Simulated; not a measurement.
## Simulated XPS, UPS and emission spectra of MoSi2

Aim: the valence spectrum of MoSi2 from He I to hard X-rays, and which orbitals make each feature.

Main program and level: unnamed code; DFT, PBE, plane-wave PAW, default files, scalar-relativistic, in the first sound run; inputs show where later runs differ.

The database entry behind the starting cell is an old determination (1927), so it need not match the best structure at ambient conditions.

**1. The structure**

It takes space group I4/mmm (No. 139, tetragonal). The conventional cell has a = 3.200 Å, b = 3.200 Å, c = 7.861 Å, α = 90.00°, β = 90.00°, γ = 90.00°. Mo has 10 Si at 2.62 Å nearest. Nearest to Si lie 5 Si at 2.61 to 2.63 Å and 5 Mo at 2.62 Å. Farther neighbours are not listed.

**2. Self-consistent run, DOS and bands**

First the ground state, then the DOS by atom and shell, which the cross sections turn into spectra. The DOS is taken on a denser mesh than the density.

The input, input.yaml:

```yaml
crystal:
  lattice:
    - [-1.6, 1.6, 3.9305]
    - [1.6, -1.6, 3.9305]
    - [1.6, 1.6, -3.9305]
  atoms:
    - { symbol: Mo, position: [0.0, 0.0, 0.0] }
    - { symbol: Si, position: [0.667, 0.667, 0.0] }
    - { symbol: Si, position: [0.333, 0.333, 0.0] }
kpoints:
  mp_grid: { grid: [16, 16, 16] }
  band_path:
    path:
      - [[0.0, 0.0, 0.0], [0.0, 0.0, 0.5], [0.25, 0.25, 0.25], [0.0, 0.5, 0.0], [0.0, 0.0, 0.0], [0.5, 0.5, -0.5], [0.291427, 0.708573, -0.291427]]
      - [[-0.291427, 0.291427, 0.291427], [0.0, 0.0, 0.0]]
      - [[0.0, 0.0, 0.5], [-0.082854, 0.082854, 0.5]]
      - [[0.5, 0.5, -0.082854], [0.5, 0.5, -0.5]]
    npoints: 10
scf:
  occupations: { method: fermi_dirac, width: 0.05 }
  n_extra_bands: 10
hamiltonian:
  xc: pbe
  pseudopotentials: { kind: paw }
output:
  forces: true
  stress: true
  dos:
    projected: true
    de: 0.05
    e_range: [-36, 12]
    nscf_kmesh: { grid: [28, 28, 28] }
  fatbands: true
  write_density: true
  write_potential: true
  elf: true
  volumetric_format: npy
```

Launch:

```
$ dft run input.yaml --threads 2 --pin off --max-ram 4096MiB --backend cpu --events-out ev --progress --plain --runs-dir out
```

Numbers of over 12 decimals in the logs are rounded to 6 here.

Output:

```text
scf.n_extra_bands = 10 over 11 filled bands (N_el = 22.0): the run solves 21 bands
Engine: dft, aarch64-unknown-linux-gnu
Pseudopotentials: kind: paw
Pseudopotential: Mo, paw, valence charge 14, recommended cutoff 420 eV (normal), Mo.paw
Pseudopotential: Si, paw, valence charge 4, recommended cutoff 420 eV (normal), Si.paw
Functional definition: PBE
  parameter kappa = 0.804
  parameter beta = 0.066725
  exchange = pbe_x(kappa = kappa, mu = beta*pi^2/3)
  correlation = pbe_c(beta = beta)
Crystal: 3 atoms, lattice volume = 40.248 Å³
Basis set: ecut = 420 eV, 769 PW (Γ), exchange–correlation on 64×64×64 points (8 copies of the dense FFT grid, shifted against one another)
Bands: 21, of which v1, the nominal top of the filled ones, is band 11 counted from 1 (10 counted from 0)
Symmetry: 16 space group operations
Space group: I4/mmm (ITA 139), of the structure as read, at distance tolerance 3.4e-5 Å
k-points: 349 of 4096
Non-local potential: Mo, projectors of the file, l = 0: 3, l = 1: 2, l = 2: 2, l = 3: 1
Non-local potential: Si, projectors of the file, l = 0: 2, l = 1: 2, l = 2: 2
PAW form: soft (Blöchl's): semilocal exchange-correlation on the pseudo side does not see the compensation charge
PAW one-centre angular grid: Mo, 590 points (default); XC on 64 Gauss nodes
PAW one-centre angular grid: Si, 110 points (default); XC on 64 Gauss nodes
Initial density: superposition of atomic densities (neutral atoms: chi_scale 0, normalization atom), corrected by the library's trained network
Initial wavefunctions: pseudopotential atomic-orbital guess
Functional: x = pbe(κ = 0.804, μ = 0.219515), c = pbe(β = 0.066725)
SCF iter   1: F=—  HF=-6229.119800 eV  |F-HF|=—  |Δ(HF+E_count)|=         —  Δρ=4.83e-3  dr2=8.70e-3  ethr=1.77e-3  ⟨swp⟩=5.2  Hψ=38801  notcnv=0  defer=8
preconditioner: auto → Kerker (q_TF=auto, 2.467 Å⁻¹)  [metal: Δε(μ)=0.005 eV  Ē_g=11.339 eV  σ=0.050 eV  W_gap=0.03  n_scr=10 (ndim 8)  ℏωp=21.9 eV  f_vac=0.000  D(μ)=0.28/eV (n_scr^D=0)]
SCF iter   2: F=—  HF=-6229.118565 eV  |F-HF|=—  |Δ(HF+E_count)|=   1.23e-3  Δρ=2.69e-3  dr2=3.47e-3  ethr=3.95e-5  ⟨swp⟩=1.0  Hψ=10121  notcnv=0  defer=680
SCF iter   3: F=—  HF=-6229.117874 eV  |F-HF|=—  |Δ(HF+E_count)|=   6.92e-4  Δρ=2.93e-4  dr2=2.85e-5  ethr=1.58e-5  ⟨swp⟩=2.3  Hψ=9691  notcnv=0  defer=680
SCF iter   4: F=—  HF=-6229.117871 eV  |F-HF|=—  |Δ(HF+E_count)|=   2.48e-6  Δρ=6.53e-5  dr2=2.55e-6  ethr=1.30e-7  ⟨swp⟩=2.5  Hψ=10197  notcnv=0  defer=680
iter 5 did not close the SCF: its close was put off for the readings that it lacked (scf_convergence_deferred on its scf_iter line)
SCF iter   5: F=-6229.117871 eV  HF=-6229.117871 eV  |F-HF|=1.61e-9  |Δ(HF+E_count)|=   5.18e-7  Δρ=1.31e-5  dr2=4.35e-8  ethr=1.16e-8  ⟨swp⟩=2.2  Hψ=8119  notcnv=0  defer=680
SCF iter   6: F=-6229.117871 eV  HF=-6229.117871 eV  |F-HF|=1.12e-10  |Δ(HF+E_count)|=   4.06e-9  Δρ=1.68e-6  dr2=6.86e-10  ethr=1.98e-10  ⟨swp⟩=9.6  Hψ=42014  notcnv=0
SCF 1 converged in 6 iterations: F = -6229.117871 eV  dr2 = 6.86e-10
  greatest PAW one-centre occupation: 0.998 electrons in one spin orbital (limit 2), on the Mo atom at site 0 (counted from 0), in its partial waves of l = 0
NSCF: frozen V_eff on 94 k-points
NSCF: frozen V_eff on 1639 k-points
SCF converged after 6 iterations
Free energy (F): -6229.117871 eV
Harris-Foulkes:  -6229.117871 eV  (|F-HF|=1.12e-10)
Internal energy: -6229.115556 eV  (E = F + TS)
E sigma→0 (E₀):  -6229.116713 eV
Entropy (-TS):   -0.002315 eV (-0.772 meV/atom)
Fermi energy:    15.975942 eV
--- Per-component energies (eV) ---
  E_band       = -46.628818
  E_kinetic    = 531.230630
  E_local      = -1147.698634  (includes V_loc(G=0)·N_el)
  E_nonlocal   = 192.662565
  E_hartree    = 427.476641
  E_xc         = -298.470553
  E_vxc        = -328.820665  (∫ρ·V_xc dr)
  E_paw        = -4226.794127  (= ΣΔE_a)
  E_vpaw       = -148.956157  (= ΣTr[D̂ρ^β])
  E_aug_tail   = 0.000041  (compensation charges beyond the density's cutoff)
  E_ewald      = -1707.522119
  E_smearing   = -0.002315  (= −TS)
  E_closure    = -0.000000  (closes the sum)
  Σ components = -6229.117871   (vs F -6229.117871, Δ=0.00e0)
--- Forces (eV/Å), atoms counted from 1 ---
  atom   1  Mo     0.00000000    -0.00000000     0.00000000
  atom   2  Si    -0.00000000     0.00000000    -0.28076030
  atom   3  Si     0.00000000    -0.00000000     0.28076030
  max |Σ_I F_I| component: 4.16e-17 eV/Å
--- Stress (GPa, compression-positive) ---
        2.634904      -0.000000       0.000000
       -0.000000       2.634904       0.000000
        0.000000       0.000000       1.438472
  P = ⅓ Tr σ = 2.2361 GPa (22.361 kbar)
--- Band table (eV; the first three rows and the last of 349) ---
  k-point 0: bands = [... 7 lower, 12.9669, 13.3267, 13.3267, 16.3950, 19.0619, 19.0964, 19.6213, 19.6213, ... 6 higher]
  k-point 1: bands = [... 7 lower, 13.0019, 13.0139, 13.8019, 15.9472, 18.6845, 19.3288, 19.4226, 19.6746, ... 6 higher]
  k-point 2: bands = [... 7 lower, 12.2923, 13.1113, 14.3802, 14.9207, 18.2407, 19.3466, 19.6107, 19.7879, ... 6 higher]
  k-point 348: bands = [... 7 lower, 13.6997, 15.3967, 15.3967, 15.4589, 15.4589, 16.5294, 20.6026, 21.1418, ... 6 higher]
```

Wall time 30 s (2 threads of Arm Neoverse V2, shared host); peak memory 0.95 GiB; 59 s of CPU time.

Reading the cycles: dr2 is the Hartree energy of the density residual (eV), the measure of convergence; HF is the Harris–Foulkes estimate of the energy, which meets the free energy F at convergence.

Numbers from this step:

```
free energy                                    : -6229.1179 eV
energy at zero smearing                        : -6229.1167 eV
smearing term TS                               : 0.002315 eV
Fermi energy                                   : 15.98 eV
symmetry operations                            : 16
pressure                                       : 2.236 GPa
zero of energy                                 : Fermi level
share of occupied states in no projected shell : 0.0104 of the occupied states in the window
DOS at the Fermi level                         : 0.2584 states/eV/cell
```

Electronic bands along the path, in eV, zero at the Fermi level; # counts the bands kept:

| point | #4 | #5 | #6 | #7 | #8 | #9 | #10 | #11 |
| --- | --- | --- | --- | --- | --- | --- | --- | --- |
| Γ | -3.01 | -2.65 | -2.65 | 0.42 | 3.08 | 3.12 | 3.64 | 3.64 |
| halfway | -5.22 | -2.68 | -2.39 | -1.71 | 2.83 | 3.33 | 3.59 | 3.73 |
| X | -5.27 | -4.49 | -3.06 | -1.13 | 2.33 | 2.72 | 3.02 | 3.25 |
| halfway | -5.90 | -3.57 | -2.73 | -1.41 | 1.21 | 2.33 | 3.47 | 3.96 |
| P | -6.25 | -2.78 | -2.05 | -2.05 | 0.23 | 2.33 | 4.00 | 4.00 |
| halfway | -3.75 | -3.16 | -1.89 | -1.81 | 0.39 | 2.18 | 3.32 | 4.00 |
| N | -4.47 | -2.61 | -2.50 | -0.51 | 2.27 | 3.03 | 4.03 | 4.26 |
| halfway | -3.35 | -2.20 | -2.03 | -1.23 | 1.57 | 2.21 | 4.10 | 4.34 |
| Γ | -3.01 | -2.65 | -2.65 | 0.42 | 3.08 | 3.12 | 3.64 | 3.64 |
| halfway | -2.22 | -2.10 | -2.10 | 0.48 | 1.70 | 1.70 | 1.97 | 4.23 |
| M | -2.28 | -0.58 | -0.58 | -0.52 | -0.52 | 0.55 | 4.62 | 5.16 |
| halfway | -2.58 | -1.56 | -1.40 | -0.41 | 0.05 | 1.62 | 4.52 | 5.63 |
| S | -2.78 | -2.41 | -2.32 | -0.42 | 1.51 | 3.08 | 3.56 | 4.52 |
| jump to S0 | -2.78 | -2.41 | -2.32 | -0.42 | 1.51 | 3.08 | 3.56 | 4.52 |
| halfway | -3.43 | -2.34 | -1.85 | -1.66 | 1.70 | 2.20 | 3.89 | 4.65 |
| Γ | -3.01 | -2.65 | -2.65 | 0.42 | 3.08 | 3.12 | 3.64 | 3.64 |
| jump to X | -5.27 | -4.49 | -3.06 | -1.13 | 2.33 | 2.72 | 3.02 | 3.25 |
| halfway | -4.78 | -4.49 | -3.03 | -1.31 | 2.16 | 2.48 | 2.68 | 3.89 |
| R | -4.50 | -3.88 | -2.93 | -1.71 | 1.79 | 1.95 | 2.58 | 4.70 |
| jump to G | -4.50 | -3.88 | -2.93 | -1.71 | 1.79 | 1.95 | 2.58 | 4.70 |
| halfway | -4.46 | -1.74 | -1.68 | -0.76 | 0.03 | 1.50 | 3.61 | 5.86 |
| M | -2.28 | -0.58 | -0.58 | -0.52 | -0.52 | 0.55 | 4.62 | 5.16 |

Of the projections kept (Mo s, Mo d, Si s, Si p, not projected), the largest for each band there; the rest of the weight can lie on other orbitals:

| point | #4 | #5 | #6 | #7 | #8 | #9 | #10 | #11 |
| --- | --- | --- | --- | --- | --- | --- | --- | --- |
| Γ | Mo d 0.98 | Mo d 0.56 | Mo d 0.56 | Mo d 0.98 | Si p 0.53 | not projected 1.00 | Si p 0.85 | Si p 0.85 |
| X | Si s 0.85 | Si p 0.44 | Mo d 0.78 | Si p 0.89 | Mo d 1.00 | Mo d 0.68 | Si p 0.77 | Mo d 0.60 |
| P | Si s 0.60 | Si p 0.58 | Si p 0.58 | Si p 0.58 | Mo d 0.43 | Mo d 1.00 | not projected 0.37 | not projected 0.37 |
| N | Si p 0.94 | Mo d 0.83 | Mo d 0.74 | Mo d 0.94 | Mo d 0.86 | Si p 0.90 | Si s 0.44 | Si p 0.51 |
| Γ | Mo d 0.98 | Mo d 0.56 | Mo d 0.56 | Mo d 0.98 | Si p 0.53 | not projected 1.00 | Si p 0.85 | Si p 0.85 |
| M | Mo d 0.74 | Mo d 0.91 | Mo d 0.91 | Si p 0.98 | Si p 0.98 | Mo d 0.99 | Si p 0.67 | Si s 0.71 |

The DOS has structure finer than the step of the table below, so its rows give means over 2 eV, whole bins alone (the curve runs from -36.0 to 9.32 eV). Peaks (eV: height): total -34.9: 31.1, -2.2: 4.69; Mo 4d -2.2: 2.66, 2.2: 1.78; Si 3p -34.9: 0.559, -6.1: 0.941, -2.2: 1.72, 7.2: 0.800; Si 3s -9.1: 0.548, -8.6: 0.501, 2.2: 0.468, 3.4: 0.310; Mo 5s -3.7: 0.0847, 3.3: 0.249, 4.1: 0.234, 8.5: 0.178.

* holds the states left over by the projection beside any projected weight of its own. The DOS by E, zero at the Fermi level; means over each step; values in states/eV/cell:

| E (eV) | total | Mo 4d | Si 3p | Si 3s | Mo 5s | Mo 5p* | Mo 4p |
| --- | --- | --- | --- | --- | --- | --- | --- |
| -34 | 2.59 | 0.00211 | 0.0433 | 0.00700 | 0.00200 | 0 | 2.54 |
| -32 | 0 | 0 | 0 | 0 | 0 | 0 | 0 |
| -30 | 0 | 0 | 0 | 0 | 0 | 0 | 0 |
| -28 | 0 | 0 | 0 | 0 | 0 | 0 | 0 |
| -26 | 0 | 0 | 0 | 0 | 0 | 0 | 0 |
| -24 | 0 | 0 | 0 | 0 | 0 | 0 | 0 |
| -22 | 0 | 0 | 0 | 0 | 0 | 0 | 0 |
| -20 | 0 | 0 | 0 | 0 | 0 | 0 | 0 |
| -18 | 0 | 0 | 0 | 0 | 0 | 0 | 0 |
| -16 | 0 | 0 | 0 | 0 | 0 | 0 | 0 |
| -14 | 0.0256 | 1.4e-4 | 0.00162 | 0.0128 | 0.0109 | 7.6e-5 | 0 |
| -12 | 0.370 | 0.0120 | 0.0906 | 0.190 | 0.0709 | 0.00595 | 0 |
| -10 | 0.672 | 0.0970 | 0.206 | 0.323 | 0.0334 | 0.0128 | 0 |
| -8 | 0.750 | 0.175 | 0.245 | 0.299 | 0.0190 | 0.0120 | 0 |
| -6 | 0.956 | 0.244 | 0.583 | 0.0824 | 0.0323 | 0.0141 | 0 |
| -4 | 1.22 | 0.527 | 0.476 | 0.143 | 0.0446 | 0.0294 | 0 |
| -2 | 2.66 | 1.51 | 0.944 | 0.105 | 0.0181 | 0.0806 | 0 |
| 0 | 0.652 | 0.455 | 0.130 | 0.0444 | 0.00237 | 0.0195 | 0 |
| 2 | 1.79 | 0.938 | 0.462 | 0.269 | 0.0321 | 0.0883 | 0 |
| 4 | 1.92 | 0.520 | 0.653 | 0.237 | 0.184 | 0.323 | 0 |
| 6 | 1.59 | 0.247 | 0.711 | 0.132 | 0.0835 | 0.418 | 0 |
| 8 | 1.44 | 0.121 | 0.601 | 0.0608 | 0.105 | 0.554 | 0 |

Sums over each group's atoms; a table of it gives point samples, which can step over narrow peaks. Table of DOS of the group by E, zero at the Fermi level; values in states/eV:

| E (eV) | Mo1: Mo 4d | Si2: Si 3p | Si2: Si 3s | Mo1: Mo 5s | Mo1: Mo 4p |
| --- | --- | --- | --- | --- | --- |
| -35.0 | 0.0141 | 0.303 | 0.0553 | 0.0139 | 22.4 |
| -32.5 | 0 | 0 | 0 | 0 | 0 |
| -30.0 | 0 | 0 | 0 | 0 | 0 |
| -27.5 | 0 | 0 | 0 | 0 | 0 |
| -25.0 | 0 | 0 | 0 | 0 | 0 |
| -22.5 | 0 | 0 | 0 | 0 | 0 |
| -20.0 | 0 | 0 | 0 | 0 | 0 |
| -17.5 | 0 | 0 | 0 | 0 | 0 |
| -15.0 | 0 | 0 | 0 | 0 | 0 |
| -12.5 | 0.00350 | 0.0467 | 0.137 | 0.0804 | 0 |
| -10.0 | 0.0731 | 0.195 | 0.283 | 0.0280 | 0 |
| -7.5 | 0.166 | 0.212 | 0.213 | 0.0107 | 0 |
| -5.0 | 0.286 | 0.581 | 0.121 | 0.0243 | 0 |
| -2.5 | 2.46 | 1.38 | 0.150 | 0.0305 | 0 |
| 0.0 | 0.176 | 0.0759 | 0.00254 | 3.9e-4 | 0 |
| 2.5 | 0.844 | 0.567 | 0.406 | 0.0265 | 0 |
| 5.0 | 0.291 | 0.718 | 0.162 | 0.105 | 0 |
| 7.5 | 0.122 | 0.689 | 0.0685 | 0.0722 | 0 |

Simulated valence spectra by photon energy, shown to 13 eV, since a deeper line would dwarf them at some energies; the 100 % can be that line's tail at the edge; this run's widths, added to any smearing of the DOS itself: Gaussian 0.2 eV, Lorentzian 0.05 eV plus 0.03 an eV of depth. Table of intensity by binding energy, zero at the Fermi level; values in % of the maximum within 13 eV:

| binding energy (eV) | 21.2 eV | 60 eV | 100 eV | 1486.7 eV | 5950 eV |
| --- | --- | --- | --- | --- | --- |
| -1.0 | 0.438 | 0.493 | 0.528 | 0.600 | 1.03 |
| -0.5 | 0.708 | 0.746 | 0.724 | 0.870 | 1.31 |
| 0.0 | 4.89 | 4.52 | 3.26 | 4.85 | 4.83 |
| 0.5 | 31.1 | 25.2 | 7.45 | 29.2 | 25.8 |
| 1.0 | 31.6 | 27.5 | 15.2 | 30.5 | 29.0 |
| 1.5 | 36.6 | 36.9 | 37.3 | 36.8 | 36.8 |
| 2.0 | 79.3 | 82.3 | 91.2 | 79.6 | 78.4 |
| 2.5 | 93.3 | 92.2 | 87.8 | 93.6 | 94.8 |
| 3.0 | 49.2 | 50.4 | 52.9 | 52.1 | 61.4 |
| 3.5 | 32.9 | 36.1 | 44.5 | 37.0 | 49.5 |
| 4.0 | 22.5 | 27.4 | 40.9 | 27.4 | 41.3 |
| 4.5 | 12.5 | 17.5 | 31.5 | 16.6 | 27.2 |
| 5.0 | 13.2 | 20.5 | 41.3 | 17.4 | 27.0 |
| 5.5 | 12.9 | 21.2 | 45.7 | 16.2 | 23.0 |
| 6.0 | 13.6 | 22.5 | 48.6 | 17.0 | 24.4 |
| 6.5 | 7.79 | 12.7 | 26.5 | 11.3 | 20.4 |
| 7.0 | 7.17 | 11.7 | 23.7 | 12.0 | 24.3 |
| 7.5 | 7.84 | 13.6 | 28.6 | 14.6 | 32.1 |
| 8.0 | 8.59 | 16.1 | 35.7 | 17.8 | 41.6 |
| 8.5 | 8.99 | 18.7 | 44.1 | 21.1 | 53.0 |
| 9.0 | 9.42 | 19.1 | 44.2 | 22.2 | 56.2 |
| 9.5 | 6.35 | 15.1 | 38.0 | 17.4 | 46.9 |
| 10.0 | 4.29 | 11.9 | 32.0 | 13.7 | 38.9 |
| 10.5 | 3.10 | 10.3 | 29.0 | 12.0 | 35.8 |
| 11.0 | 2.01 | 9.25 | 27.3 | 11.0 | 35.0 |
| 11.5 | - | 8.10 | 24.8 | 10.0 | 33.9 |
| 12.0 | - | 6.07 | 18.9 | 7.98 | 28.8 |
| 12.5 | - | 4.28 | 13.4 | 6.05 | 23.1 |

Maxima picked by a test of local sharpness, so broad peaks and shoulders can be missing; peaks within 0.45 eV of a curve's cut are left out. Valence peaks, by row:

| photon energy (eV) | binding energy (eV) | height (% of the maximum within 13 eV) | main shell | its share (%) |
| --- | --- | --- | --- | --- |
| 21.2 | 9.05 | 9.549 | Mo 4d | 85.22 |
| 21.2 | 8.4 | 9.073 | Mo 4d | 85.04 |
| 21.2 | 5.95 | 13.77 | Mo 4d | 89.54 |
| 21.2 | 5.15 | 14.25 | Mo 4d | 90.44 |
| 21.2 | 2.25 | 100 | Mo 4d | 97.06 |
| 21.2 | 0.65 | 35.41 | Mo 4d | 99.23 |
| 60 | 34.9 | 140.1 | Mo 4p | 99.1 |
| 60 | 9.05 | 19.3 | Si 3s | 47.09 |
| 60 | 8.5 | 18.73 | Si 3s | 45.06 |
| 60 | 5.9 | 22.93 | Si 3p | 51.72 |
| 60 | 5.2 | 22.55 | Si 3p | 45.51 |
| 60 | 3.6 | 36.62 | Mo 4d | 65.36 |
| 60 | 2.25 | 100 | Mo 4d | 73.8 |
| 60 | 0.65 | 28.93 | Mo 4d | 92.35 |
| 100 | 34.9 | 69.32 | Mo 4p | 93.9 |
| 100 | 9.05 | 44.67 | Si 3s | 66.34 |
| 100 | 8.55 | 44.35 | Si 3s | 62.33 |
| 100 | 5.9 | 50.03 | Si 3p | 87.83 |
| 100 | 5.2 | 46.65 | Si 3p | 81.5 |
| 100 | 3.7 | 47.6 | Si 3p | 69.31 |
| 100 | 2.2 | 100 | Si 3p | 85.45 |
| 1487 | 34.9 | 529 | Mo 4p | 99.86 |
| 1487 | 9.05 | 22.55 | Si 3s | 59.78 |
| 1487 | 8.5 | 21.2 | Si 3s | 59.06 |
| 1487 | 5.95 | 17.2 | Mo 4d | 65.6 |
| 1487 | 5.15 | 18.44 | Mo 4d | 63.92 |
| 1487 | 3.6 | 37.42 | Mo 4d | 76.95 |
| 1487 | 2.25 | 100 | Mo 4d | 88.79 |
| 1487 | 0.65 | 33.31 | Mo 4d | 96.48 |
| 5950 | 34.9 | 1927 | Mo 4p | 99.91 |
| 5950 | 9.05 | 57.07 | Si 3s | 80.71 |
| 5950 | 8.55 | 53.44 | Si 3s | 80.39 |
| 5950 | 6 | 24.54 | Mo 4d | 38.19 |
| 5950 | 5.1 | 27.81 | Si 3s | 45.81 |
| 5950 | 3.65 | 51.9 | Mo 4d | 45.85 |
| 5950 | 2.3 | 100 | Mo 4d | 74.08 |
| 5950 | 0.65 | 29.85 | Mo 4d | 90.07 |

The intensity has structure finer than the step of the table below, so its rows give means over 2 eV, whole bins alone (the curve runs from -36.0 to 1.43 eV). Peaks (eV: height): Mo L-beta2 -2.4: 100.0; Si K-beta -5.7: 57.6, -2.3: 99.8; Si K-beta, E along x -5.7: 56.1, -2.2: 101; Si K-beta, E along y -5.7: 56.1, -2.2: 101; Si K-beta, E along z -5.5: 61.7, -2.4: 101.

Shapes are the site's partial DOS without matrix elements, which overweights lines from ligand s bands. Table of intensity by emission energy less the core level's binding energy, zero at the Fermi level; means over each step; values in % of the unpolarised maximum:

| emission energy less the core level's binding energy (eV) | Mo L-beta2 | Si K-beta | Si K-beta, E along x | Si K-beta, E along y | Si K-beta, E along z | Si L2,3 |
| --- | --- | --- | --- | --- | --- | --- |
| -34 | 0.257 | 2.06 | 1.90 | 1.90 | 2.39 | 1.10 |
| -32 | 0.229 | 0.365 | 0.340 | 0.340 | 0.416 | 0.151 |
| -30 | 0.248 | 0.181 | 0.171 | 0.171 | 0.201 | 0.0914 |
| -28 | 0.285 | 0.147 | 0.141 | 0.141 | 0.159 | 0.0874 |
| -26 | 0.338 | 0.147 | 0.143 | 0.143 | 0.157 | 0.0994 |
| -24 | 0.409 | 0.167 | 0.162 | 0.162 | 0.175 | 0.124 |
| -22 | 0.508 | 0.203 | 0.199 | 0.199 | 0.212 | 0.166 |
| -20 | 0.650 | 0.265 | 0.260 | 0.260 | 0.274 | 0.240 |
| -18 | 0.869 | 0.376 | 0.371 | 0.371 | 0.385 | 0.390 |
| -16 | 1.24 | 0.611 | 0.607 | 0.607 | 0.618 | 0.797 |
| -14 | 2.03 | 1.61 | 1.62 | 1.62 | 1.59 | 5.93 |
| -12 | 4.34 | 8.53 | 8.91 | 8.91 | 7.78 | 44.6 |
| -10 | 10.5 | 18.0 | 19.0 | 19.0 | 16.1 | 76.4 |
| -8 | 17.8 | 23.3 | 19.6 | 19.6 | 30.8 | 72.6 |
| -6 | 27.5 | 46.2 | 44.0 | 44.0 | 50.8 | 23.2 |
| -4 | 57.8 | 48.8 | 48.6 | 48.6 | 49.4 | 35.8 |
| -2 | 88.7 | 73.0 | 73.6 | 73.6 | 71.7 | 26.2 |
| 0 | 36.1 | 9.91 | 10.5 | 10.5 | 8.59 | 1.75 |

Sums over each group's atoms; left-over states aren't shared out by site. Site centres, by row:

| group | element | shell | occupied states | centre of occupied part (eV) | centre up to the window's top (eV) |
| --- | --- | --- | --- | --- | --- |
| Mo1 | Mo | 5s | 0.4641 | -8.547 | 0.5545 |
| Mo1 | Mo | 4p | 5.863 | -34.89 | -34.89 |
| Mo1 | Mo | 4d | 5.709 | -3.303 | -0.58 |
| Si2 | Si | 3s | 2.337 | -8.289 | -3.569 |
| Si2 | Si | 3p | 5.297 | -5.4 | -0.1264 |

Valence density in the ac plane of the conventional cell at fractional y = 0.000, with atoms of Mo and Si within 0.2 Å of it. It is the smooth field of the valence electrons, not physical close to the nuclei.

Values in e/Å³, 24 rows by 14 columns, each cell a mean:
```
6.4 6.1 4.3 2.0 0.7 0.3 0.2 0.2 0.3 0.4 1.0 2.6 5.1 6.2
4.0 3.5 2.1 1.0 0.5 0.3 0.2 0.2 0.2 0.3 0.6 1.3 2.6 3.6
1.1 0.9 0.6 0.4 0.3 0.2 0.2 0.2 0.2 0.3 0.3 0.5 0.7 1.0
0.4 0.4 0.3 0.3 0.3 0.2 0.2 0.2 0.2 0.2 0.3 0.3 0.4 0.4
0.4 0.4 0.4 0.3 0.2 0.2 0.2 0.2 0.2 0.2 0.3 0.3 0.4 0.4
0.4 0.4 0.4 0.3 0.3 0.2 0.2 0.2 0.2 0.2 0.3 0.4 0.4 0.4
0.2 0.3 0.3 0.4 0.3 0.2 0.2 0.2 0.2 0.2 0.3 0.4 0.3 0.3
0.1 0.1 0.3 0.4 0.3 0.3 0.2 0.2 0.2 0.3 0.3 0.3 0.2 0.1
0.1 0.2 0.3 0.4 0.4 0.3 0.2 0.2 0.2 0.3 0.4 0.4 0.3 0.2
0.3 0.3 0.4 0.4 0.3 0.3 0.2 0.2 0.2 0.3 0.4 0.4 0.4 0.3
0.4 0.4 0.4 0.3 0.3 0.3 0.2 0.2 0.2 0.3 0.3 0.3 0.4 0.4
0.3 0.3 0.3 0.3 0.3 0.2 0.2 0.2 0.2 0.3 0.3 0.3 0.3 0.3
0.3 0.3 0.3 0.3 0.3 0.3 0.2 0.2 0.2 0.3 0.3 0.3 0.3 0.3
0.4 0.4 0.4 0.4 0.3 0.3 0.2 0.2 0.2 0.3 0.3 0.4 0.4 0.4
0.2 0.3 0.4 0.4 0.4 0.3 0.2 0.2 0.2 0.3 0.4 0.4 0.3 0.2
0.1 0.1 0.3 0.4 0.3 0.3 0.2 0.2 0.2 0.3 0.4 0.4 0.2 0.1
0.1 0.2 0.3 0.3 0.3 0.2 0.2 0.2 0.2 0.3 0.3 0.3 0.3 0.2
0.4 0.4 0.4 0.4 0.3 0.2 0.2 0.2 0.2 0.2 0.3 0.4 0.4 0.4
0.5 0.4 0.4 0.3 0.3 0.2 0.2 0.2 0.2 0.2 0.3 0.3 0.4 0.4
0.4 0.4 0.3 0.3 0.2 0.2 0.2 0.2 0.2 0.2 0.3 0.3 0.4 0.4
0.6 0.5 0.4 0.3 0.3 0.2 0.2 0.2 0.2 0.2 0.3 0.4 0.5 0.5
2.2 1.9 1.2 0.6 0.4 0.3 0.2 0.2 0.2 0.3 0.4 0.8 1.4 2.0
5.7 5.1 3.3 1.5 0.6 0.3 0.2 0.2 0.3 0.4 0.8 2.0 4.0 5.3
6.4 6.4 4.8 2.3 0.8 0.3 0.2 0.2 0.3 0.4 1.1 3.0 5.5 6.5
```
Columns run along a (3.2 Å), rows up along c (7.9 Å), edges of the conventional cell, whose origin can differ from the input's. Atoms in or near the plane, at fractional coordinates: Mo at (0.00, 0.00), Si at (0.00, 0.67), Si at (0.00, 0.33).

[end of part 1 of 4]

[Logs are printed without paths, hosts, clocks, repeated set-up lines and the standing remarks that a program may print on its own settings, such as how far it seeks lower states.]

[Hosts, paths, dates, database ids (printed as entryN), source tags and the programs' standing remarks are cut or masked in the printed files.]

[Maps of the electrostatic potential energy from the program leave out the sawtooth potential of an applied field or a dipole correction, so their vacuum need not be flat; work functions include it.]

[Peak lists hold at most the 14 tallest peaks of each spectrum; further lines can be left out.]
